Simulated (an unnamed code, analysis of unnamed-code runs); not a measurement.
# Preparing BN (P6_3/mmc) as a host crystal

Aim: the runs on the perfect crystal BN (P6_3/mmc) that a defect calculation needs first.

Method: plane-wave PAW DFPT, PBEsol; dielectric tensors, Born charges and zone-centre modes of the host, in the first sound run; inputs show where later runs differ, in the unnamed code.

## (1) Set-up

The structure is hexagonal, space group P6_3/mmc (No. 194). The conventional cell has a = 2.504 Å, b = 2.504 Å, c = 6.661 Å, α = 90.00°, β = 90.00°, γ = 120.00°. B has 3 N at 1.45 Å nearest. N has 3 B at 1.45 Å nearest. Farther neighbours and most contacts between anions are not listed.

## (2) Dielectric tensors of the host

The response to a uniform electric field gives the electronic dielectric tensor.

The input, eps/input.yaml:

```yaml
crystal:
  lattice:
    - [2.504, 0.0, 0.0]
    - [-1.252, 2.168528, 0.0]
    - [0.0, 0.0, 6.661]
  atoms:
    - { symbol: B, position: [0.3333333333, 0.6666666667, 0.25] }
    - { symbol: B, position: [0.6666666667, 0.3333333333, 0.75] }
    - { symbol: "N", position: [0.6666666667, 0.3333333333, 0.25] }
    - { symbol: "N", position: [0.3333333333, 0.6666666667, 0.75] }
basis:
  ecutwfc: 420
hamiltonian:
  xc: pbesol
kpoints:
  mp_grid: { grid: [11, 11, 4] }
scf:
  occupations: { method: fixed }
  max_iter: 100
phonons:
  method: dfpt
  dielectric: true
  rigid_motions: translations
```

Launch:

```sh
> dft run input.yaml --threads 12 --pin off --max-ram 56524MiB --backend cuda --events-out ev --progress --plain --runs-dir out
```

Numbers of over 12 decimals in the logs are rounded to 6 here.

The program printed:

```text
Engine: dft, aarch64-unknown-linux-gnu
[...]
Pseudopotential: B, paw, valence charge 3, recommended cutoff 420 eV (normal), B.paw
Pseudopotential: N, paw, valence charge 5, recommended cutoff 420 eV (normal), N.paw
Functional definition: PBEsol
[...]
Crystal: 4 atoms, lattice volume = 36.169 Å³
Basis set: ecut = 420 eV, 713 PW (Γ), exchange–correlation on 36×36×96 points (8 copies of the dense FFT grid, shifted against one another)
Bands: 12, of which v1, the nominal top of the filled ones, is band 8 counted from 1 (7 counted from 0)
[...]
k-points: 138 of 484 (irreducible under 2 space group operations, time reversal used)
[...]
Functional: x = pbesol(κ = 0.804, μ = 0.123457), c = pbesol(β = 0.046)
SCF iter   1: F=—  HF=-1067.560452 eV  |F-HF|=—  |Δ(HF+E_count)|=         —  Δρ=8.62e-3  dr2=2.42e-2  ethr=1.77e-3  ⟨swp⟩=5.0  Hψ=8981  notcnv=0  defer=249
[...]
SCF iter   2: F=—  HF=-1067.554583 eV  |F-HF|=—  |Δ(HF+E_count)|=   5.87e-3  Δρ=3.03e-3  dr2=2.32e-3  ethr=1.51e-4  ⟨swp⟩=2.6  Hψ=3974  notcnv=0  defer=276
[...]
SCF iter   6: F=—  HF=-1067.554129 eV  |F-HF|=—  |Δ(HF+E_count)|=   6.66e-8  Δρ=1.35e-6  dr2=3.75e-10  ethr=3.10e-10  ⟨swp⟩=2.0  Hψ=2694  notcnv=0  defer=36
SCF iter   7: F=-1067.554129 eV  HF=-1067.554129 eV  |F-HF|=9.09e-13  |Δ(HF+E_count)|=   1.52e-9  Δρ=2.01e-7  dr2=9.21e-12  ethr=1.00e-12  ⟨swp⟩=8.7  Hψ=10342  notcnv=0
SCF 1 converged in 7 iterations: F = -1067.554129 eV  dr2 = 9.21e-12
[...]
SCF converged after 7 iterations
Free energy (F): -1067.554129 eV
[...]
Fermi energy:    4.654236 eV
--- Per-component energies (eV) ---
[...]
--- Band table (eV; the first three rows and the last of 138) ---
[...]
--- Phonons (Γ-DFPT): 4 representative perturbations + reference (Σ response iterations 16) ---
  k mesh reduced under 2 symmetry operations, with k and −k counted as one. Each operation leaves every solved perturbation unchanged. A smaller set is not considered because the run solves the response to a homogeneous field
  ASR residual: 1.747e-4 → 0.000e0 eV/Å²; symmetrization residual: 6.728e-11 eV/Å²
  ASR residual per site (eV/Å²): 4.72e-6 4.72e-6 1.75e-4 1.75e-4
  Γ frequencies (cm⁻¹): 0.00 0.00 0.00 44.39 44.39 99.12 742.01 791.42 1362.28 1362.28 1362.36 1362.36
  ε∞ (high-frequency dielectric tensor):
        4.791309    -0.000000     0.000000
        0.000000     4.791309     0.000000
        0.000000     0.000000     2.727416
  ε⁰ (static dielectric tensor: ions relaxed, cell fixed):
        6.559790     0.000000     0.000000
        0.000000     6.559790     0.000000
        0.000000     0.000000     3.172545
  ε⁰ − ε∞ (ionic part):
        1.768482     0.000000     0.000000
        0.000000     1.768482     0.000000
        0.000000     0.000000     0.445129
  softest optical mode at Γ: 44.39 cm⁻¹; the repairs (sum rule, projections) moved no ω² at Γ by more than (1.84 cm⁻¹)²
  Born effective charges Z* (e; rows j = field, columns β = displacement):
    site 0:
         2.71298   -0.00000    0.00000
         0.00000    2.71298    0.00000
         0.00000   -0.00000    0.74132
    site 1:
         2.71298    0.00000    0.00000
        -0.00000    2.71298    0.00000
        -0.00000   -0.00000    0.74132
    site 2:
        -2.71298    0.00000   -0.00000
        -0.00000   -2.71298   -0.00000
         0.00000    0.00000   -0.74132
    site 3:
        -2.71298    0.00000   -0.00000
         0.00000   -2.71298   -0.00000
        -0.00000    0.00000   -0.74132
  Z* charge neutrality: 9.313e-6 e pre-enforcement
  k-mesh period / interband length: 27.5 Å / 1.34 Å = 20.60 at k = (0.0909, 0.4545, 0.2500), direct gap 4.818 eV — 14 or more, which is no proof of convergence
  optical modes at Γ without the LO–TO term, one row a degenerate level:
      ω (cm⁻¹)  modes    IR ((D/Å)²/amu)
         44.39      2             0.0000
         99.12      1             0.0000
        742.01      1             4.1561
        791.42      1             0.0000
       1362.28      2             0.0000
       1362.36      2           111.3249
  optical modes at Γ + LO–TO along q̂ = [1.0000, 0.0000, 0.0000]:
      ω (cm⁻¹)  modes    IR ((D/Å)²/amu)
         44.39      2             0.0000
         99.12      1             0.0000
        742.01      1             4.1561
        791.42      1             0.0000
       1362.28      2             0.0000
       1362.36      1            55.6624
       1594.08      1            55.6624
  optical modes at Γ + LO–TO along q̂ = [0.0000, 1.0000, 0.0000]:
      ω (cm⁻¹)  modes    IR ((D/Å)²/amu)
         44.39      2             0.0000
         99.12      1             0.0000
        742.01      1             4.1561
        791.42      1             0.0000
       1362.28      2             0.0000
       1362.36      1            55.6624
       1594.08      1            55.6624
  optical modes at Γ + LO–TO along q̂ = [0.0000, 0.0000, 1.0000]:
      ω (cm⁻¹)  modes    IR ((D/Å)²/amu)
         44.39      2             0.0000
         99.12      1             0.0000
        791.42      1             0.0000
        800.27      1             4.1561
       1362.28      2             0.0000
       1362.36      2           111.3249
[...]
```

Run time: 3.3 s. Hardware: 1 × NVIDIA GB200 with 12 threads of Arm Neoverse V2, shared host; peak memory 1.5 GiB; 14 s of CPU time.

Electronic dielectric tensor:

```
4.79 0.00 0.00
0.00 4.79 0.00
0.00 0.00 2.73
```

Static dielectric tensor:

```
6.56 0.00 0.00
0.00 6.56 0.00
0.00 0.00 3.17
```

The principal values of the electronic dielectric tensor are 2.73, 4.79 and 4.79. The principal values of the static dielectric tensor are 3.17, 6.56 and 6.56.

## (3) Primitive cell on a dense mesh

A dense mesh gives the host's converged energy, against which the supercell's sampling is tested.

This step: plane-wave PAW DFT, PBEsol; single point of the host's primitive cell on a dense mesh (unnamed code).

The input, dense/input.yaml:

```yaml
crystal:
  lattice:
    - [2.504, 0.0, 0.0]
    - [-1.252, 2.168528, 0.0]
    - [0.0, 0.0, 6.661]
  atoms:
    - { symbol: B, position: [0.3333333333, 0.6666666667, 0.25] }
    - { symbol: B, position: [0.6666666667, 0.3333333333, 0.75] }
    - { symbol: "N", position: [0.6666666667, 0.3333333333, 0.25] }
    - { symbol: "N", position: [0.3333333333, 0.6666666667, 0.75] }
basis:
  ecutwfc: 420
  xc_grid: 2
hamiltonian:
  xc: pbesol
kpoints:
  mp_grid: { grid: [13, 13, 4] }
scf:
  occupations: { method: fermi_dirac, width: 0.01 }
  max_iter: 80
```

The program printed:

```text
[...]
Crystal: 4 atoms, lattice volume = 36.169 Å³
Basis set: ecut = 420 eV, 713 PW (Γ), exchange–correlation on 36×36×90 points (8 copies of the dense FFT grid, shifted against one another)
Bands: 12, of which v1, the nominal top of the filled ones, is band 8 counted from 1 (7 counted from 0)
[...]
k-points: 63 of 676
[...]
SCF iter   1: F=—  HF=-1067.560620 eV  |F-HF|=—  |Δ(HF+E_count)|=         —  Δρ=8.62e-3  dr2=2.42e-2  ethr=1.77e-3  ⟨swp⟩=6.1  Hψ=4771  notcnv=0
[...]
SCF iter   2: F=—  HF=-1067.554753 eV  |F-HF|=—  |Δ(HF+E_count)|=   5.87e-3  Δρ=3.01e-3  dr2=2.29e-3  ethr=1.51e-4  ⟨swp⟩=2.7  Hψ=1949  notcnv=0
[...]
SCF iter   5: F=—  HF=-1067.554310 eV  |F-HF|=—  |Δ(HF+E_count)|=   2.26e-5  Δρ=1.81e-5  dr2=5.81e-8  ethr=2.03e-8  ⟨swp⟩=2.2  Hψ=1164  notcnv=0
SCF iter   6: F=-1067.554310 eV  HF=-1067.554310 eV  |F-HF|=1.24e-9  |Δ(HF+E_count)|=   6.77e-8  Δρ=1.33e-6  dr2=3.52e-10  ethr=3.63e-10  ⟨swp⟩=1.0  Hψ=2235  notcnv=0
SCF 1 converged in 6 iterations: F = -1067.554310 eV  dr2 = 3.52e-10
[...]
SCF converged after 6 iterations
Free energy (F): -1067.554310 eV
[...]
Fermi energy:    6.771696 eV
[...]
```

Elapsed: 1.3 s, on 1 × NVIDIA GB200 with 12 threads; peak memory 1 GiB.

[end of part 1 of 2]

[Logs are printed without paths, hosts, clocks, repeated set-up lines and the standing remarks that a program may print on its own settings, such as how far it seeks lower states.]

[Hosts, paths, dates, database ids (printed as entryN), source tags and the programs' standing remarks are cut or masked in the printed files.]

[Runs of the host that timed out are not shown.]

[For some hosts the program warned that the k-mesh of the response run may be too coarse for force constants and the static dielectric constant; such warnings are not always shown.]
